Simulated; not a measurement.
## PtSe2 on SnSe2: bands of a van der Waals stack

On which sheet do the band edges of PtSe2 on SnSe2 lie?

Method: DFT, PBE, plane-wave PAW, default files, scalar-relativistic, in the first sound run; inputs show where later runs differ.

## (1) The structure

The cell holds 6 atoms: 4 Se, 1 Pt and 1 Sn. Cell: a = 3.768 Å, b = 3.768 Å, c = 22.737 Å, α = 90.0°, β = 90.0°, γ = 120.0°. It derives from PtSe2 and SnSe2. How the cell was made: stack; lower: SnSe2; upper: PtSe2; cells lower: 1; cells upper: 1; strain percent: 1.17. Regions: upper, 3 atoms (2 Se and 1 Pt); lower, 3 atoms (2 Se and 1 Sn). Vacuum lies along c.

## (2) Relaxation

Levels and vacuum steps follow bond lengths, so the atoms are relaxed first. A dipole correction cancels the field between unlike faces. A dispersion term is on, which sets the spacing of the sheets.

File input.yaml:

```yaml
crystal:
  lattice:
    - [3.7675, 0.0, 0.0]
    - [-1.88375, 3.2627507088, 0.0]
    - [0.0, 0.0, 22.7367280191]
  atoms:
    - { symbol: Se, position: [0.333333333, 0.666666667, 0.692128085] }
    - { symbol: Pt, position: [0.0, 0.0, 0.63646924] }
    - { symbol: Se, position: [0.666666667, 0.333333333, 0.580810396] }
    - { symbol: Se, position: [0.333333333, 0.666666667, 0.442268034] }
    - { symbol: Sn, position: [0.0, 0.0, 0.375069975] }
    - { symbol: Se, position: [0.666666667, 0.333333333, 0.307871915] }
kpoints:
  mp_grid: { grid: [6, 6, 1] }
scf:
  occupations: { method: fermi_dirac, width: 0.02 }
  n_extra_bands: 8
hamiltonian:
  xc: pbe
  pseudopotentials: { kind: paw }
  dispersion: d3bj
output:
  forces: true
  write_potential: true
  volumetric_format: []
efield:
  axis: 3
  dipole_correction: true
relax:
  f_tol: 0.03
  max_steps: 45
```

Launch:

```bash
> dft run input.yaml --threads 4 --pin off --max-ram 12288MiB --backend cpu --events-out ev --progress --plain --runs-dir out
```

Numbers of over 12 decimals in the logs are rounded to 6 here.

The log of the run:

```text
scf.n_extra_bands = 8 over 48 filled bands (N_el = 96.0): the run solves 56 bands
Engine: dft, aarch64-unknown-linux-gnu
Pseudopotentials: kind: paw
Pseudopotential: Se, paw, valence charge 16, recommended cutoff 420 eV (normal), Se.paw
Pseudopotential: Pt, paw, valence charge 18, recommended cutoff 420 eV (normal), Pt.paw
Pseudopotential: Sn, paw, valence charge 14, recommended cutoff 420 eV (normal), Sn.paw
Functional definition: PBE
  parameter kappa = 0.804
  parameter beta = 0.066725
  exchange = pbe_x(kappa = kappa, mu = beta*pi^2/3)
  correlation = pbe_c(beta = beta)
Crystal: 6 atoms, lattice volume = 279.489 Å³
Basis set: ecut = 420 eV, 5499 PW (Γ), exchange–correlation on 54×54×320 points (8 copies of the dense FFT grid, shifted against one another)
Bands: 56, of which v1, the nominal top of the filled ones, is band 48 counted from 1 (47 counted from 0)
Symmetry: 6 space group operations
Space group: P3m1 (ITA 156), of the structure as read, at distance tolerance 6.5e-5 Å
k-points: 7 of 36 (time reversal used)
Non-local potential: Se, projectors of the file, l = 0: 2, l = 1: 2, l = 2: 3, l = 3: 1
Non-local potential: Pt, projectors of the file, l = 0: 3, l = 1: 2, l = 2: 2, l = 3: 1
Non-local potential: Sn, projectors of the file, l = 0: 2, l = 1: 2, l = 2: 2, l = 3: 2
PAW form: soft (Blöchl's): semilocal exchange-correlation on the pseudo side does not see the compensation charge
PAW one-centre angular grid: Se, 590 points (default); XC on 64 Gauss nodes
PAW one-centre angular grid: Pt, 590 points (default); XC on 64 Gauss nodes
PAW one-centre angular grid: Sn, 590 points (default); XC on 64 Gauss nodes
Initial density: superposition of atomic densities (neutral atoms: chi_scale 0, normalization atom), corrected by the library's trained network
Initial wavefunctions: pseudopotential atomic-orbital guess
Functional: x = pbe(κ = 0.804, μ = 0.219515), c = pbe(β = 0.066725)
SCF iter   1: F=—  HF=-40427.557152 eV  |F-HF|=—  |Δ(HF+E_count)|=         —  Δρ=1.92e-3  dr2=3.89e-2  ethr=1.77e-3  p=0.013 e·Å  D=8.64e-3 V/Å  ΔV_dip=-0.20 eV  dr2_dipole=2.73e-3  V_vac-E_F(+/−)=5.14/5.33 eV  ⟨swp⟩=8.9  Hψ=1637  notcnv=0  defer=1
efield: sawtooth ramp at fractional position 0.9500 (placed from the atoms, in the widest stretch of the axis that holds none; the zero of the levels goes with the place), width 0.1000; the density the first Hamiltonian is built on has a dipole p = 0.013 e·Å; the dipole correction subtracts the counter field D = 8.64e-3 V/Å, which shifts the + side's vacuum level by -0.20 eV against the − side's; the planar-averaged density in the ramp window peaks in size at 9.3e-5 e/Å³
preconditioner: auto → Resta (q_TF=auto, 2.283 Å⁻¹)  ε∞=2.5  [insulator: Δε(μ)=0.737 eV  Ē_g=12.565 eV  σ=0.020 eV  W_gap=1.00  n_scr=70 (ndim 8)  ℏωp=15.4 eV  f_vac=0.495  D(μ)=0.00/eV (n_scr^D=0)  ε∞_Penn≈2.5  vacuum switching on, ρ_ref=1.1e-2 e/Å³]
SCF iter   2: F=—  HF=-40427.551816 eV  |F-HF|=—  |Δ(HF+E_count)|=   5.34e-3  Δρ=1.52e-3  dr2=3.59e-2  ethr=4.05e-5  p=-0.008 e·Å  D=-5.23e-3 V/Å  ΔV_dip=0.12 eV  dr2_dipole=3.07e-3  V_vac-E_F(+/−)=5.44/5.31 eV  ⟨swp⟩=3.1  Hψ=641  notcnv=0  defer=23
SCF iter   3: F=—  HF=-40427.549597 eV  |F-HF|=—  |Δ(HF+E_count)|=   2.22e-3  Δρ=8.36e-4  dr2=1.12e-2  ethr=3.74e-5  p=0.003 e·Å  D=2.26e-3 V/Å  ΔV_dip=-0.05 eV  dr2_dipole=2.62e-3  V_vac-E_F(+/−)=5.26/5.31 eV  ⟨swp⟩=2.7  Hψ=484  notcnv=0  defer=23
SCF iter   4: F=—  HF=-40427.548805 eV  |F-HF|=—  |Δ(HF+E_count)|=   7.91e-4  Δρ=4.82e-4  dr2=2.17e-3  ethr=1.17e-5  p=-0.005 e·Å  D=-3.23e-3 V/Å  ΔV_dip=0.07 eV  dr2_dipole=3.32e-8  V_vac-E_F(+/−)=5.34/5.26 eV  ⟨swp⟩=2.0  Hψ=429  notcnv=0  defer=23
SCF iter   5: F=—  HF=-40427.548676 eV  |F-HF|=—  |Δ(HF+E_count)|=   1.29e-4  Δρ=2.10e-4  dr2=1.84e-4  ethr=2.26e-6  p=-0.005 e·Å  D=-2.93e-3 V/Å  ΔV_dip=0.07 eV  dr2_dipole=6.47e-5  V_vac-E_F(+/−)=5.35/5.28 eV  ⟨swp⟩=2.0  Hψ=463  notcnv=0  defer=23
SCF iter   6: F=—  HF=-40427.548710 eV  |F-HF|=—  |Δ(HF+E_count)|=   3.36e-5  Δρ=8.86e-5  dr2=2.84e-5  ethr=1.92e-7  p=-0.006 e·Å  D=-4.06e-3 V/Å  ΔV_dip=0.09 eV  dr2_dipole=5.69e-7  V_vac-E_F(+/−)=5.36/5.27 eV  ⟨swp⟩=2.1  Hψ=486  notcnv=0  defer=23
SCF iter   7: F=-40427.548719 eV  HF=-40427.548719 eV  |F-HF|=3.54e-7  |Δ(HF+E_count)|=   9.03e-6  Δρ=4.06e-5  dr2=5.24e-6  ethr=2.34e-8  p=-0.006 e·Å  D=-3.94e-3 V/Å  ΔV_dip=0.09 eV  dr2_dipole=5.92e-8  V_vac-E_F(+/−)=5.36/5.27 eV  ⟨swp⟩=11.7  Hψ=3567  notcnv=0
SCF 1 converged in 7 iterations: F = -40427.548719 eV  dr2 = 5.24e-6
  greatest PAW one-centre occupation: 1.000 electrons in one spin orbital (limit 2), on the Pt atom at site 1 (counted from 0), in its partial waves of l = 0
relax step   1: F+E_penalty+E_count = -40427.54871895 eV  Δ(F+E_penalty+E_count) = +0.000e0 eV  max|allowed force component| = 1.057e0 eV/Å  Δτ_max = 0.0000 Å  (7 SCF iters, dr2 threshold 2.25e-5 eV, accepted)
Initial density: handed on by an earlier stage of this run
Initial wavefunctions: those handed on with the density
iter 1 solved again at ethr=6.18e-5 eV; its pass at ethr=3.10e-3 eV (dr2=5.93e-2 eV) is discarded
SCF iter   1: F=—  HF=-40427.601651 eV  |F-HF|=—  |Δ(HF+E_count)|=         —  Δρ=4.76e-3  dr2=5.90e-2  ethr=6.18e-5  p=-0.006 e·Å  D=-3.94e-3 V/Å  ΔV_dip=0.09 eV  dr2_dipole=1.31e-3  V_vac-E_F(+/−)=5.42/5.33 eV  ⟨swp⟩=2.0  Hψ=1397  notcnv=0  defer=21
efield: sawtooth ramp at fractional position 0.9500 (handed on by an earlier solve), width 0.1000; the density the first Hamiltonian is built on has a dipole p = -0.006 e·Å; the dipole correction subtracts the counter field D = -3.94e-3 V/Å, which shifts the + side's vacuum level by +0.09 eV against the − side's; the planar-averaged density in the ramp window peaks in size at 5.7e-6 e/Å³
preconditioner: auto → Resta (q_TF=auto, 2.283 Å⁻¹)  ε∞=3.4  [insulator: Δε(μ)=0.273 eV  Ē_g=8.788 eV  σ=0.020 eV  W_gap=1.00  n_scr=70 (ndim 8)  ℏωp=13.7 eV  f_vac=0.485  D(μ)=0.03/eV (n_scr^D=0)  ε∞_Penn≈3.4  vacuum switching on, ρ_ref=5.6e-3 e/Å³]
SCF iter   2: F=—  HF=-40427.589303 eV  |F-HF|=—  |Δ(HF+E_count)|=   1.23e-2  Δρ=2.48e-3  dr2=1.82e-2  ethr=6.15e-5  p=0.003 e·Å  D=1.69e-3 V/Å  ΔV_dip=-0.04 eV  dr2_dipole=4.92e-4  V_vac-E_F(+/−)=5.36/5.39 eV  ⟨swp⟩=2.1  Hψ=525  notcnv=0  defer=21
SCF iter   3: F=—  HF=-40427.589661 eV  |F-HF|=—  |Δ(HF+E_count)|=   3.58e-4  Δρ=1.24e-3  dr2=3.66e-2  ethr=1.89e-5  p=-0.017 e·Å  D=-1.10e-2 V/Å  ΔV_dip=0.25 eV  dr2_dipole=2.24e-2  V_vac-E_F(+/−)=5.45/5.20 eV  ⟨swp⟩=2.9  Hψ=551  notcnv=0  defer=21  recentre
[...]
SCF iter   6: F=—  HF=-40427.670085 eV  |F-HF|=—  |Δ(HF+E_count)|=   1.21e-5  Δρ=2.32e-4  dr2=2.86e-4  ethr=7.84e-7  p=-0.006 e·Å  D=-3.57e-3 V/Å  ΔV_dip=0.08 eV  dr2_dipole=3.39e-8  V_vac-E_F(+/−)=5.29/5.21 eV  ⟨swp⟩=2.0  Hψ=490  notcnv=0  defer=21
SCF iter   7: F=-40427.670068 eV  HF=-40427.670065 eV  |F-HF|=3.05e-6  |Δ(HF+E_count)|=   1.95e-5  Δρ=8.88e-5  dr2=1.48e-5  ethr=4.30e-8  p=-0.005 e·Å  D=-3.53e-3 V/Å  ΔV_dip=0.08 eV  dr2_dipole=1.21e-7  V_vac-E_F(+/−)=5.28/5.20 eV  ⟨swp⟩=10.9  Hψ=3414  notcnv=0
SCF 3 converged in 7 iterations: F = -40427.670068 eV  dr2 = 1.48e-5
  Residual-converged pass: ⟨swp⟩=1.1  Hψ=421  notcnv=0  max |occ|·‖R‖ = 7.0e-9 eV (tolerance 1.0e-8 eV)  dr2=1.48e-5  dr2_onsite=8.65e-7  max |Δocc| = 1.0e-13
relax step   3: F+E_penalty+E_count = -40427.67006824 eV  Δ(F+E_penalty+E_count) = -8.461e-2 eV  max|allowed force component| = 9.522e-2 eV/Å  Δτ_max = 0.1934 Å  (7 SCF iters, dr2 threshold 4.13e-5 eV, accepted)
[...]
relax step   4: F+E_penalty+E_count = -40427.67217627 eV  Δ(F+E_penalty+E_count) = -2.108e-3 eV  max|allowed force component| = 4.221e-2 eV/Å  Δτ_max = 0.1021 Å  (9 SCF iters, accepted)
SCF iter   1: F=—  HF=-40427.674146 eV  |F-HF|=—  |Δ(HF+E_count)|=         —  Δρ=3.14e-3  dr2=7.50e-3  ethr=7.96e-5  p=-0.006 e·Å  D=-4.09e-3 V/Å  ΔV_dip=0.09 eV  dr2_dipole=1.75e-4  V_vac-E_F(+/−)=5.25/5.16 eV  ⟨swp⟩=5.3  Hψ=838  notcnv=0  defer=21
efield: sawtooth ramp at fractional position 0.9500 (handed on by an earlier solve), width 0.1000; the density the first Hamiltonian is built on has a dipole p = -0.006 e·Å; the dipole correction subtracts the counter field D = -4.09e-3 V/Å, which shifts the + side's vacuum level by +0.09 eV against the − side's; the planar-averaged density in the ramp window peaks in size at 8.2e-6 e/Å³
preconditioner: auto → Resta (q_TF=auto, 2.283 Å⁻¹)  ε∞=2.5  [insulator: Δε(μ)=0.287 eV  Ē_g=12.419 eV  σ=0.020 eV  W_gap=1.00  n_scr=70 (ndim 8)  ℏωp=15.4 eV  f_vac=0.503  D(μ)=0.02/eV (n_scr^D=0)  ε∞_Penn≈2.5  vacuum switching on, ρ_ref=1.1e-2 e/Å³]
SCF iter   2: F=—  HF=-40427.673671 eV  |F-HF|=—  |Δ(HF+E_count)|=   4.75e-4  Δρ=1.64e-3  dr2=3.38e-3  ethr=7.82e-6  p=-0.002 e·Å  D=-1.12e-3 V/Å  ΔV_dip=0.03 eV  dr2_dipole=1.12e-3  V_vac-E_F(+/−)=5.22/5.20 eV  ⟨swp⟩=2.0  Hψ=568  notcnv=0  defer=21
SCF iter   3: F=—  HF=-40427.674697 eV  |F-HF|=—  |Δ(HF+E_count)|=   1.03e-3  Δρ=8.89e-4  dr2=1.18e-2  ethr=3.53e-6  p=-0.015 e·Å  D=-9.92e-3 V/Å  ΔV_dip=0.23 eV  dr2_dipole=7.31e-3  V_vac-E_F(+/−)=5.33/5.10 eV  ⟨swp⟩=2.6  Hψ=499  notcnv=0  defer=21  recentre
SCF iter   4: F=—  HF=-40427.673526 eV  |F-HF|=—  |Δ(HF+E_count)|=   1.17e-3  Δρ=1.72e-4  dr2=2.31e-4  ethr=3.53e-6  p=-0.006 e·Å  D=-3.63e-3 V/Å  ΔV_dip=0.08 eV  dr2_dipole=1.91e-5  V_vac-E_F(+/−)=5.24/5.16 eV  ⟨swp⟩=2.1  Hψ=486  notcnv=0  defer=21
SCF iter   5: F=—  HF=-40427.673511 eV  |F-HF|=—  |Δ(HF+E_count)|=   1.43e-5  Δρ=8.52e-5  dr2=9.33e-5  ethr=2.41e-7  p=-0.006 e·Å  D=-3.83e-3 V/Å  ΔV_dip=0.09 eV  dr2_dipole=2.06e-7  V_vac-E_F(+/−)=5.25/5.17 eV  ⟨swp⟩=2.0  Hψ=493  notcnv=0  defer=21
SCF iter   6: F=—  HF=-40427.673566 eV  |F-HF|=—  |Δ(HF+E_count)|=   5.45e-5  Δρ=4.42e-5  dr2=6.27e-6  ethr=9.72e-8  p=-0.006 e·Å  D=-3.92e-3 V/Å  ΔV_dip=0.09 eV  dr2_dipole=1.06e-7  V_vac-E_F(+/−)=5.25/5.16 eV  ⟨swp⟩=1.6  Hψ=411  notcnv=0  defer=21
SCF iter   7: F=—  HF=-40427.673566 eV  |F-HF|=—  |Δ(HF+E_count)|=   1.82e-7  Δρ=1.95e-5  dr2=6.71e-7  ethr=6.53e-9  p=-0.006 e·Å  D=-3.88e-3 V/Å  ΔV_dip=0.09 eV  dr2_dipole=1.04e-8  V_vac-E_F(+/−)=5.25/5.16 eV  ⟨swp⟩=2.0  Hψ=481  notcnv=0  defer=21
SCF iter   8: F=—  HF=-40427.673566 eV  |F-HF|=—  |Δ(HF+E_count)|=   2.93e-7  Δρ=6.92e-6  dr2=1.18e-7  ethr=6.99e-10  p=-0.006 e·Å  D=-3.87e-3 V/Å  ΔV_dip=0.09 eV  dr2_dipole=4.11e-9  V_vac-E_F(+/−)=5.25/5.16 eV  ⟨swp⟩=2.0  Hψ=493  notcnv=0  defer=21
SCF iter   9: F=-40427.673566 eV  HF=-40427.673566 eV  |F-HF|=6.44e-9  |Δ(HF+E_count)|=   6.66e-8  Δρ=1.44e-6  dr2=5.24e-9  ethr=1.04e-10  p=-0.006 e·Å  D=-3.86e-3 V/Å  ΔV_dip=0.09 eV  dr2_dipole=2.01e-10  V_vac-E_F(+/−)=5.25/5.16 eV  ⟨swp⟩=9.0  Hψ=2522  notcnv=0
SCF 5 converged in 9 iterations: F = -40427.673566 eV  dr2 = 5.24e-9
relax step   5: F+E_penalty+E_count = -40427.67356614 eV  Δ(F+E_penalty+E_count) = -1.390e-3 eV  max|allowed force component| = 6.626e-3 eV/Å  Δτ_max = 0.0343 Å  (9 SCF iters, accepted)
NSCF: frozen V_eff on 7 k-points
the band table was solved once a step of the walk had ended and its energy, with any forces and stress, was formed, with the checks that follow a solve (1917 applications of the Hamiltonian). They found nothing against the state; the energy, forces and stress were not computed again (output.eigenvalues in the input reference)
WARN: The output density's exchange-correlation potential varies sharply where the density is thin. Do not read a vacuum level from v_tot or v_xc, or from such a field of the output density. On a cell that repeats whose density bears no net charge and no dipole along the vacuum's axis use v_es (v_loc + v_h of the components); under efield.dipole_correction with no amplitude use v_es + v_field, which holds any externa [...]
SCF converged after 9 iterations
Free energy (F): -40427.673566 eV
Harris-Foulkes:  -40427.673566 eV  (|F-HF|=6.44e-9)
Internal energy: -40427.673508 eV  (E = F + TS)
E sigma→0 (E₀):  -40427.673537 eV
Entropy (-TS):   -0.000059 eV (-0.010 meV/atom)
Fermi energy:    2.548923 eV
Dipole field:    D = -0.003871 V/Å  (p = -0.005980 e·Å, saw-weighted, corrected)
Work function:   Φ+ = 5.2487 eV   Φ− = 5.1607 eV
Levels:          The Fermi level and band energies are counted from a zero that moves with the ramp; work functions are not
--- Per-component energies (eV) ---
  E_band       = -2603.570122
  E_kinetic    = 1298.377326
  E_local      = -86908.230260  (includes V_loc(G=0)·N_el)
  E_nonlocal   = -2213.114893
  E_hartree    = 42893.752270
  E_xc         = -1059.856539
  E_vxc        = -790.290505  (∫ρ·V_xc dr)
  E_paw        = -21241.447671  (= ΣΔE_a)
  E_vpaw       = 222.102325  (= ΣTr[D̂ρ^β])
  E_aug_tail   = -0.002242  (compensation charges beyond the density's cutoff)
  E_efield     = 0.000012  (sawtooth field / dipole correction)
  E_vefield    = 0.091761  (∫n·V_field dr)
  E_ewald      = 26804.911556
  E_disp       = -2.063067  (pairwise vdW)
  E_smearing   = -0.000059  (= −TS)
  E_closure    = 0.000000  (closes the sum)
  Σ components = -40427.673566   (vs F -40427.673566, Δ=0.00e0)
--- Forces (eV/Å), atoms counted from 1 ---
  atom   1  Se     0.00000000     0.00000000     0.00322146
  atom   2  Pt     0.00000000    -0.00000000    -0.00304852
  atom   3  Se     0.00000000    -0.00000000     0.00381711
  atom   4  Se    -0.00000000    -0.00000000     0.00025552
  atom   5  Sn    -0.00000000    -0.00000000     0.00241884
  atom   6  Se     0.00000000     0.00000000    -0.00661819
  max |Σ_I F_I| component: 4.62e-5 eV/Å
--- Band table (eV; the first three rows and the last of 7) ---
  k-point 0: bands = [... 44 lower, 1.7616, 1.8883, 1.9926, 1.9926, 3.9119, 4.9420, 4.9420, 5.1245, ... 4 higher]
  k-point 1: bands = [... 44 lower, 1.7284, 1.8521, 1.9707, 2.3984, 3.6418, 4.3215, 4.6471, 5.9681, ... 4 higher]
  k-point 2: bands = [... 44 lower, 0.8547, 1.0807, 1.6047, 1.6699, 3.1634, 3.9826, 4.6121, 6.0491, ... 4 higher]
  k-point 6: bands = [... 44 lower, 0.5763, 0.5953, 1.1693, 1.3177, 3.5244, 3.8306, 3.9966, 6.9747, ... 4 higher]
--- Relaxed structure (5 steps of the walk, 5 accepted, 0 SCFs on fresh bases) ---
  F+E_penalty+E_count = -40427.67356614 eV   max|allowed force component| = 6.626e-3 eV/Å
  atoms:
    - { symbol: Se, position: [0.333333, 0.666667, 0.684654] }
    - { symbol: Pt, position: [-1.9551866670428615e-18, 0, 0.627715] }
    - { symbol: Se, position: [0.666667, 0.333333, 0.571493] }
    - { symbol: Se, position: [0.333333, 0.666667, 0.454778] }
    - { symbol: Sn, position: [1.893706077659958e-18, 0, 0.383549] }
    - { symbol: Se, position: [0.666667, 0.333333, 0.312429] }
```

Run time: 14 s. Hardware: 4 threads of Arm Neoverse V2, shared host; peak memory 0.72 GiB; 40 s of CPU time.

The steps of the relaxation:

| step | energy less that of the first step (eV) | largest force component (eV/Å) |
| --- | --- | --- |
| 1 | 0.0000 | 1.0574 |
| 2 | -0.0367 | 0.8127 |
| 3 | -0.1213 | 0.0952 |
| 4 | -0.1235 | 0.0422 |
| 5 | -0.1248 | 0.0066 |

The run keeps the 6 symmetry operations that it works with, so distortions that break them were not tested.

The atoms that moved most (Å):

| atom | dx | dy | dz | length |
| --- | --- | --- | --- | --- |
| Se4 | 0.000 | 0.000 | 0.284 | 0.284 |
| Se3 | 0.000 | 0.000 | -0.212 | 0.212 |
| Pt2 | 0.000 | 0.000 | -0.199 | 0.199 |
| Sn5 | 0.000 | 0.000 | 0.193 | 0.193 |
| Se1 | 0.000 | 0.000 | -0.170 | 0.170 |
| Se6 | 0.000 | 0.000 | 0.104 | 0.104 |

The relaxed structure:

```xyz
6
Lattice="3.7675 0.0000 0.0000 -1.8838 3.2628 0.0000 0.0000 0.0000 22.7367" Properties=species:S:1:pos:R:3
Se    0.0000    2.1752   15.5668
Pt    0.0000    0.0000   14.2722
Se    1.8838    1.0876   12.9939
Se    0.0000    2.1752   10.3402
Sn    0.0000    0.0000    8.7207
Se    1.8838    1.0876    7.1036
```

Numbers from this step:

- free energy: -40427.6736 eV
- Fermi energy: 2.549 eV
- symmetry operations: 6
- gap on the k-mesh: 0.2873 eV
- ionisation potential, upper face: 5.399 eV
- upper vacuum level less the lowest empty level (Kohn–Sham affinity): 5.112 eV
- ionisation potential, lower face: 5.311 eV

The relaxation ends 21 meV an atom lower, with a largest force component of 0.0066 eV/Å.

(Part 1 of 4 ends here.)

[Logs are printed without paths, hosts, clocks, repeated set-up lines and the standing remarks that a program may print on its own settings, such as how far it seeks lower states.]

[Hosts, paths, dates, database ids (printed as entryN), source tags and the programs' standing remarks are cut or masked in the printed files.]

[Maps of the electrostatic potential energy from the program leave out the sawtooth potential of an applied field or a dipole correction, so their vacuum need not be flat; work functions include it.]
